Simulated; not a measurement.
# Amorphous Ga2O3: valence band and core levels, part 5 of 7

Aim: make a small model of amorphous Ga2O3 and see how disorder spreads its core levels and valence spectrum.

DFT, PBE, plane-wave PAW, default files, scalar-relativistic.

So far. Step 5 (Dynamics at 300 K): Beyond half the shortest lattice vector, 3.9 Å, g(r) counts periodic images.

**6. Relaxing the atoms**

The quenched cell is relaxed to a local minimum.

File input.yaml:

```yaml
crystal:
  lattice:
    - [7.7740536044, 0.0, 0.0]
    - [0.0, 7.7740536044, 0.0]
    - [0.0, 0.0, 7.7740536044]
  atoms:
    - { symbol: Ga, position: [0.548771363, 0.931551651, 0.7369906556] }
    - { symbol: Ga, position: [0.266117302, 0.2563461492, 0.8262919759] }
    - { symbol: Ga, position: [-0.0629018802, 0.6879374768, 0.9493049736] }
    - { symbol: Ga, position: [0.5624084247, 0.2384592738, 0.1227508835] }
    - { symbol: Ga, position: [0.2557983145, 0.5463648985, 0.4910587347] }
    - { symbol: Ga, position: [0.6616874708, 0.8896261779, 0.1974497288] }
    - { symbol: Ga, position: [0.3848542576, 0.5926672551, 0.100065038] }
    - { symbol: Ga, position: [0.7193809341, 0.5449917643, 0.3669631959] }
    - { symbol: Ga, position: [0.5477822316, 0.2948158099, 0.5651108621] }
    - { symbol: Ga, position: [0.8291268539, 0.2403197917, 0.8818238217] }
    - { symbol: Ga, position: [-0.0009293643, 0.8993856602, 0.6388858496] }
    - { symbol: Ga, position: [0.5963218327, 0.5977681442, 0.7807572456] }
    - { symbol: Ga, position: [0.9622380215, 0.2642296443, 0.5331210935] }
    - { symbol: Ga, position: [0.0746502372, -0.1487142083, 0.2972810744] }
    - { symbol: Ga, position: [1.0674020989, 0.3548868647, 0.1615168741] }
    - { symbol: Ga, position: [0.2622771289, 0.9449616057, -0.01946632] }
    - { symbol: O, position: [0.1566933771, 0.3776009658, 0.6453842521] }
    - { symbol: O, position: [0.2484251937, 0.783423602, 0.1628073028] }
    - { symbol: O, position: [0.5664332289, 0.3385838788, 0.334223248] }
    - { symbol: O, position: [0.7699512093, 0.440789329, 0.5924464979] }
    - { symbol: O, position: [0.7623786425, 0.7897979955, 0.7968768723] }
    - { symbol: O, position: [0.6754193873, 0.8324238528, 0.4383862087] }
    - { symbol: O, position: [0.9263636298, 0.4429844974, -0.0389725635] }
    - { symbol: O, position: [0.7780253446, 0.1318350498, 0.089775085] }
    - { symbol: O, position: [0.6109333888, 0.6484523996, 0.1646818549] }
    - { symbol: O, position: [0.6137802204, 0.1681429999, 0.766823355] }
    - { symbol: O, position: [0.4376642919, 0.7440788874, -0.1084483402] }
    - { symbol: O, position: [0.9477731632, 0.120410518, 0.7226383554] }
    - { symbol: O, position: [0.2566173039, 0.4685091566, 0.2622131002] }
    - { symbol: O, position: [0.4498294514, 0.4067343583, -0.0545513608] }
    - { symbol: O, position: [0.0462070841, 1.0440164232, 0.4433211833] }
    - { symbol: O, position: [0.3250662276, 0.0398407398, 0.7459630571] }
    - { symbol: O, position: [0.0985239665, 0.8129222848, 0.8473228192] }
    - { symbol: O, position: [0.4890794068, 0.8725115305, 0.4860633424] }
    - { symbol: O, position: [0.4661738129, 0.5273960824, 0.5917466191] }
    - { symbol: O, position: [0.153391802, 0.1674561031, 0.0244256728] }
    - { symbol: O, position: [0.8941162946, 0.8029808997, 0.1567198792] }
    - { symbol: O, position: [0.056334758, 0.7065066919, 0.4959450362] }
    - { symbol: O, position: [0.9087993306, 0.3671678834, 0.3217879015] }
    - { symbol: O, position: [0.4595756776, 0.0209431077, 0.1402148345] }
kpoints:
  mp_grid: { grid: [2, 2, 2] }
scf:
  occupations: { method: fermi_dirac, width: 0.03 }
  n_extra_bands: 28
hamiltonian:
  xc: pbe
  pseudopotentials: { kind: paw }
output:
  forces: true
relax:
  f_tol: 0.05
  max_steps: 60
```

Command:

```
$ dft run input.yaml --threads 8 --pin off --max-ram 40960MiB --backend cuda --events-out ev --progress --plain --runs-dir out
```

Numbers of over 12 decimals in the logs are rounded to 6 here.

The program printed:

```text
[...]
Crystal: 40 atoms, lattice volume = 469.832 Å³
Basis set: ecut = 420 eV, 9093 PW (Γ), exchange–correlation on 108×108×108 points (8 copies of the dense FFT grid, shifted against one another)
Bands: 204, of which v1, the nominal top of the filled ones, is band 176 counted from 1 (175 counted from 0)
Symmetry: 1 space group operations
[...]
k-points: 8
[...]
SCF iter   1: F=—  HF=-74143.682965 eV  |F-HF|=—  |Δ(HF+E_count)|=         —  Δρ=5.31e-3  dr2=2.46e-1  ethr=1.77e-3  ⟨swp⟩=6.0  Hψ=5478  notcnv=0  defer=94
[...]
SCF iter   2: F=—  HF=-74143.665509 eV  |F-HF|=—  |Δ(HF+E_count)|=   1.75e-2  Δρ=4.94e-3  dr2=1.27e-1  ethr=6.98e-5  ⟨swp⟩=3.0  Hψ=3395  notcnv=0  defer=154
[...]
SCF iter   7: F=-74143.638604 eV  HF=-74143.638611 eV  |F-HF|=6.64e-6  |Δ(HF+E_count)|=   1.47e-5  Δρ=6.22e-5  dr2=1.44e-5  ethr=1.78e-8  ⟨swp⟩=2.0  Hψ=5927  notcnv=0
SCF 1 converged in 7 iterations: F = -74143.638604 eV  dr2 = 1.44e-5
[...]
relax step   1: F+E_penalty+E_count = -74143.63860389 eV  Δ(F+E_penalty+E_count) = +0.000e0 eV  max|allowed force component| = 1.831e0 eV/Å  Δτ_max = 0.0000 Å  (7 SCF iters, dr2 threshold 6.25e-5 eV, accepted)
[...]
SCF 2 converged in 7 iterations: F = -74144.865880 eV  dr2 = 4.81e-5
relax step   2: F+E_penalty+E_count = -74144.86587967 eV  Δ(F+E_penalty+E_count) = -1.227e0 eV  max|allowed force component| = 1.234e0 eV/Å  Δτ_max = 0.1957 Å  (7 SCF iters, dr2 threshold 1.00e-4 eV, accepted)
[...]
SCF 3 converged in 7 iterations: F = -74145.573650 eV  dr2 = 2.88e-5
[...]
relax step   3: F+E_penalty+E_count = -74145.57364966 eV  Δ(F+E_penalty+E_count) = -7.078e-1 eV  max|allowed force component| = 4.052e-1 eV/Å  Δτ_max = 0.2000 Å  (7 SCF iters, dr2 threshold 9.51e-5 eV, accepted)
[... from here on, the SCF cycles and remarks between the steps are left out ...]
relax step   4: F+E_penalty+E_count = -74145.76780328 eV  Δ(F+E_penalty+E_count) = -1.942e-1 eV  max|allowed force component| = 3.661e-1 eV/Å  Δτ_max = 0.2000 Å  (8 SCF iters, dr2 threshold 1.77e-5 eV, accepted)
relax step   5: F+E_penalty+E_count = -74145.99259329 eV  Δ(F+E_penalty+E_count) = -2.248e-1 eV  max|allowed force component| = 4.884e-1 eV/Å  Δτ_max = 0.2000 Å  (9 SCF iters, dr2 threshold 1.45e-5 eV, accepted)
relax step   7: F+E_penalty+E_count = -74146.86734745 eV  Δ(F+E_penalty+E_count) = -4.872e-1 eV  max|allowed force component| = 5.838e-1 eV/Å  Δτ_max = 0.1930 Å  (7 SCF iters, dr2 threshold 1.00e-4 eV, accepted)
relax step   9: F+E_penalty+E_count = -74147.86343328 eV  Δ(F+E_penalty+E_count) = -5.131e-1 eV  max|allowed force component| = 8.738e-1 eV/Å  Δτ_max = 0.2000 Å  (7 SCF iters, dr2 threshold 1.00e-4 eV, accepted)
relax step  11: F+E_penalty+E_count = -74148.36106263 eV  Δ(F+E_penalty+E_count) = -1.162e-1 eV  max|allowed force component| = 6.088e-1 eV/Å  Δτ_max = 0.1164 Å  (6 SCF iters, dr2 threshold 1.00e-4 eV, accepted)
relax step  13: F+E_penalty+E_count = -74148.75944576 eV  Δ(F+E_penalty+E_count) = -1.299e-1 eV  max|allowed force component| = 4.019e-1 eV/Å  Δτ_max = 0.2000 Å  (7 SCF iters, dr2 threshold 7.07e-5 eV, accepted)
relax step  15: F+E_penalty+E_count = -74148.91043784 eV  Δ(F+E_penalty+E_count) = -7.736e-2 eV  max|allowed force component| = 3.099e-1 eV/Å  Δτ_max = 0.2000 Å  (7 SCF iters, dr2 threshold 6.70e-5 eV, accepted)
relax step  17: F+E_penalty+E_count = -74148.94931458 eV  Δ(F+E_penalty+E_count) = +9.322e-2 eV  max|allowed force component| = 1.502e0 eV/Å  Δτ_max = 0.1973 Å  (7 SCF iters, dr2 threshold 1.00e-4 eV, rejected (line search))
relax step  19: F+E_penalty+E_count = -74149.16516304 eV  Δ(F+E_penalty+E_count) = -1.423e-2 eV  max|allowed force component| = 1.701e-1 eV/Å  Δτ_max = 0.0599 Å  (7 SCF iters, dr2 threshold 7.71e-6 eV, accepted)
relax step  21: F+E_penalty+E_count = -74149.18075417 eV  Δ(F+E_penalty+E_count) = -1.559e-2 eV  max|allowed force component| = 9.409e-2 eV/Å  Δτ_max = 0.0569 Å  (10 SCF iters, accepted)
[...]
relax step  23: F+E_penalty+E_count = -74149.18399002 eV  Δ(F+E_penalty+E_count) = -3.236e-3 eV  max|allowed force component| = 4.826e-2 eV/Å  Δτ_max = 0.0365 Å  (8 SCF iters, accepted)
[...]
atom  17  O      0.00665123     0.01026299    -0.00948506
  atom  18  O     -0.01524979    -0.00676636     0.01347888
  atom  19  O     -0.00278223     0.00499096    -0.00160111
  atom  20  O     -0.00633242    -0.00663926    -0.00621670
  atom  21  O     -0.02096743     0.00603593    -0.01482229
  atom  22  O     -0.02315647     0.01311442     0.04825934
  atom  23  O      0.00083675    -0.01023946     0.00427502
  atom  24  O     -0.00947506    -0.00886334    -0.02036791
  atom  25  O     -0.00342118    -0.02436733     0.00310491
  atom  26  O     -0.00383817    -0.00169216     0.00119741
  atom  27  O      0.00986334     0.01191369    -0.01111305
  atom  28  O     -0.00950681    -0.00147110     0.01596653
  atom  29  O     -0.00019309     0.00018887     0.00476686
  atom  30  O     -0.00558005    -0.01004349     0.00119332
  atom  31  O      0.00023503    -0.00976457     0.00205399
  atom  32  O      0.00268031     0.00360489    -0.00523632
  atom  33  O     -0.00208402     0.01362833    -0.01277899
  atom  34  O      0.03489135    -0.00473263    -0.00320827
  atom  35  O     -0.00425591     0.00442647     0.00245575
  atom  36  O      0.00179151     0.00091149     0.00252102
  atom  37  O      0.01562605     0.00477145     0.00401468
  atom  38  O      0.00660784    -0.01456430    -0.00213002
  atom  39  O     -0.00324663     0.00479153    -0.00680113
  atom  40  O      0.00140009     0.03152541    -0.00790309
  max |Σ_I F_I| component: 8.04e-5 eV/Å
--- Relaxed structure (23 steps of the walk, 20 accepted, 0 SCFs on fresh bases) ---
  F+E_penalty+E_count = -74149.18399002 eV   max|allowed force component| = 4.826e-2 eV/Å
  atoms:
    - { symbol: Ga, position: [0.561430, 0.811532, 0.725771] }
    - { symbol: Ga, position: [0.214590, 0.298029, 0.842341] }
    - { symbol: Ga, position: [-0.074563, 0.690021, 0.933062] }
    - { symbol: Ga, position: [0.550058, 0.238414, 0.126343] }
    - { symbol: Ga, position: [0.270228, 0.579504, 0.478791] }
    - { symbol: Ga, position: [0.633525, 0.851448, 0.194434] }
    - { symbol: Ga, position: [0.330888, 0.598875, 0.078498] }
    - { symbol: Ga, position: [0.655795, 0.496075, 0.374123] }
    - { symbol: Ga, position: [0.514694, 0.166384, 0.601624] }
    - { symbol: Ga, position: [0.815343, 0.173708, 0.849315] }
    - { symbol: Ga, position: [0.115156, 0.963699, 0.639420] }
    - { symbol: Ga, position: [0.573967, 0.450618, 0.751895] }
    - { symbol: Ga, position: [0.979583, 0.309834, 0.537586] }
    - { symbol: Ga, position: [0.048396, -0.114223, 0.291500] }
    - { symbol: Ga, position: [1.029948, 0.352049, 0.164159] }
    - { symbol: Ga, position: [0.272471, 0.950792, -0.029258] }
    - { symbol: O, position: [0.180274, 0.420118, 0.628063] }
    - { symbol: O, position: [0.234748, 0.814438, 0.165367] }
    - { symbol: O, position: [0.552665, 0.281147, 0.358398] }
    - { symbol: O, position: [0.779764, 0.352302, 0.668501] }
    - { symbol: O, position: [0.715655, 0.649193, 0.827681] }
    - { symbol: O, position: [0.670938, 0.907733, 0.423282] }
    - { symbol: O, position: [1.075935, 0.503586, -0.026551] }
    - { symbol: O, position: [0.790872, 0.263340, 0.064290] }
    - { symbol: O, position: [0.558788, 0.625406, 0.193742] }
    - { symbol: O, position: [0.674807, 0.019596, 0.750690] }
    - { symbol: O, position: [0.381463, 0.740124, -0.128122] }
    - { symbol: O, position: [1.021214, 0.170730, 0.742180] }
    - { symbol: O, position: [0.237726, 0.469452, 0.269253] }
    - { symbol: O, position: [0.430796, 0.388222, -0.038793] }
    - { symbol: O, position: [0.043343, 1.089143, 0.423538] }
    - { symbol: O, position: [0.317223, 0.067976, 0.747035] }
    - { symbol: O, position: [0.052977, 0.866243, 0.850087] }
    - { symbol: O, position: [0.496151, 0.933421, 0.499849] }
    - { symbol: O, position: [0.509884, 0.598652, 0.554087] }
    - { symbol: O, position: [0.164457, 0.175258, 0.056466] }
    - { symbol: O, position: [0.868718, 0.812014, 0.147566] }
    - { symbol: O, position: [0.120715, 0.768240, 0.495479] }
    - { symbol: O, position: [0.895059, 0.445807, 0.351488] }
    - { symbol: O, position: [0.506860, 0.012210, 0.074516] }
```

Wall time 11 s (1 × NVIDIA GB200 with 8 threads of Arm Neoverse V2, shared host); peak memory 1.2 GiB; 40 s of CPU time.

Step by step:

```csv
step,energy less that of the first step (eV),largest force component (eV/Å)
1,0.0000,1.8314
3,-1.9350,0.4052
5,-2.3540,0.4884
7,-3.2287,0.5838
9,-4.2248,0.8738
11,-4.7225,0.6088
13,-5.1208,0.4019
15,-5.2718,0.3099
17,-5.3107,1.5024
19,-5.5266,0.1701
21,-5.5421,0.0941
23,-5.5454,0.0483
```

Relaxation step 17 was tried and not accepted.

The atoms that moved most (Å):

```
atom      dx      dy      dz  length
 O23   1.163   0.471   0.097   1.258
 O26   0.474  -1.155  -0.125   1.255
Ga12  -0.174  -1.144  -0.224   1.179
 O21  -0.363  -1.093   0.239   1.176
 Ga9  -0.257  -0.998   0.284   1.069
 O24   0.100   1.022  -0.198   1.046
Ga11   0.902   0.500   0.004   1.032
 Ga1   0.098  -0.933  -0.087   0.942
```

Numbers from this step:

```
free energy       : -74149.1840 eV
Fermi energy      : 9.113 eV
gap by band count : 0.7653 eV
```

The relaxation ends 139 meV an atom lower, with a largest force component of 0.048 eV/Å.

[end of part 5 of 7]

[Logs are printed without paths, hosts, clocks, repeated set-up lines and the standing remarks that a program may print on its own settings, such as how far it seeks lower states.]

[Hosts, paths, dates, database ids (printed as entryN), source tags and the programs' standing remarks are cut or masked in the printed files.]

[Maps of the electrostatic potential energy from the program leave out the sawtooth potential of an applied field or a dipole correction, so their vacuum need not be flat; work functions include it.]
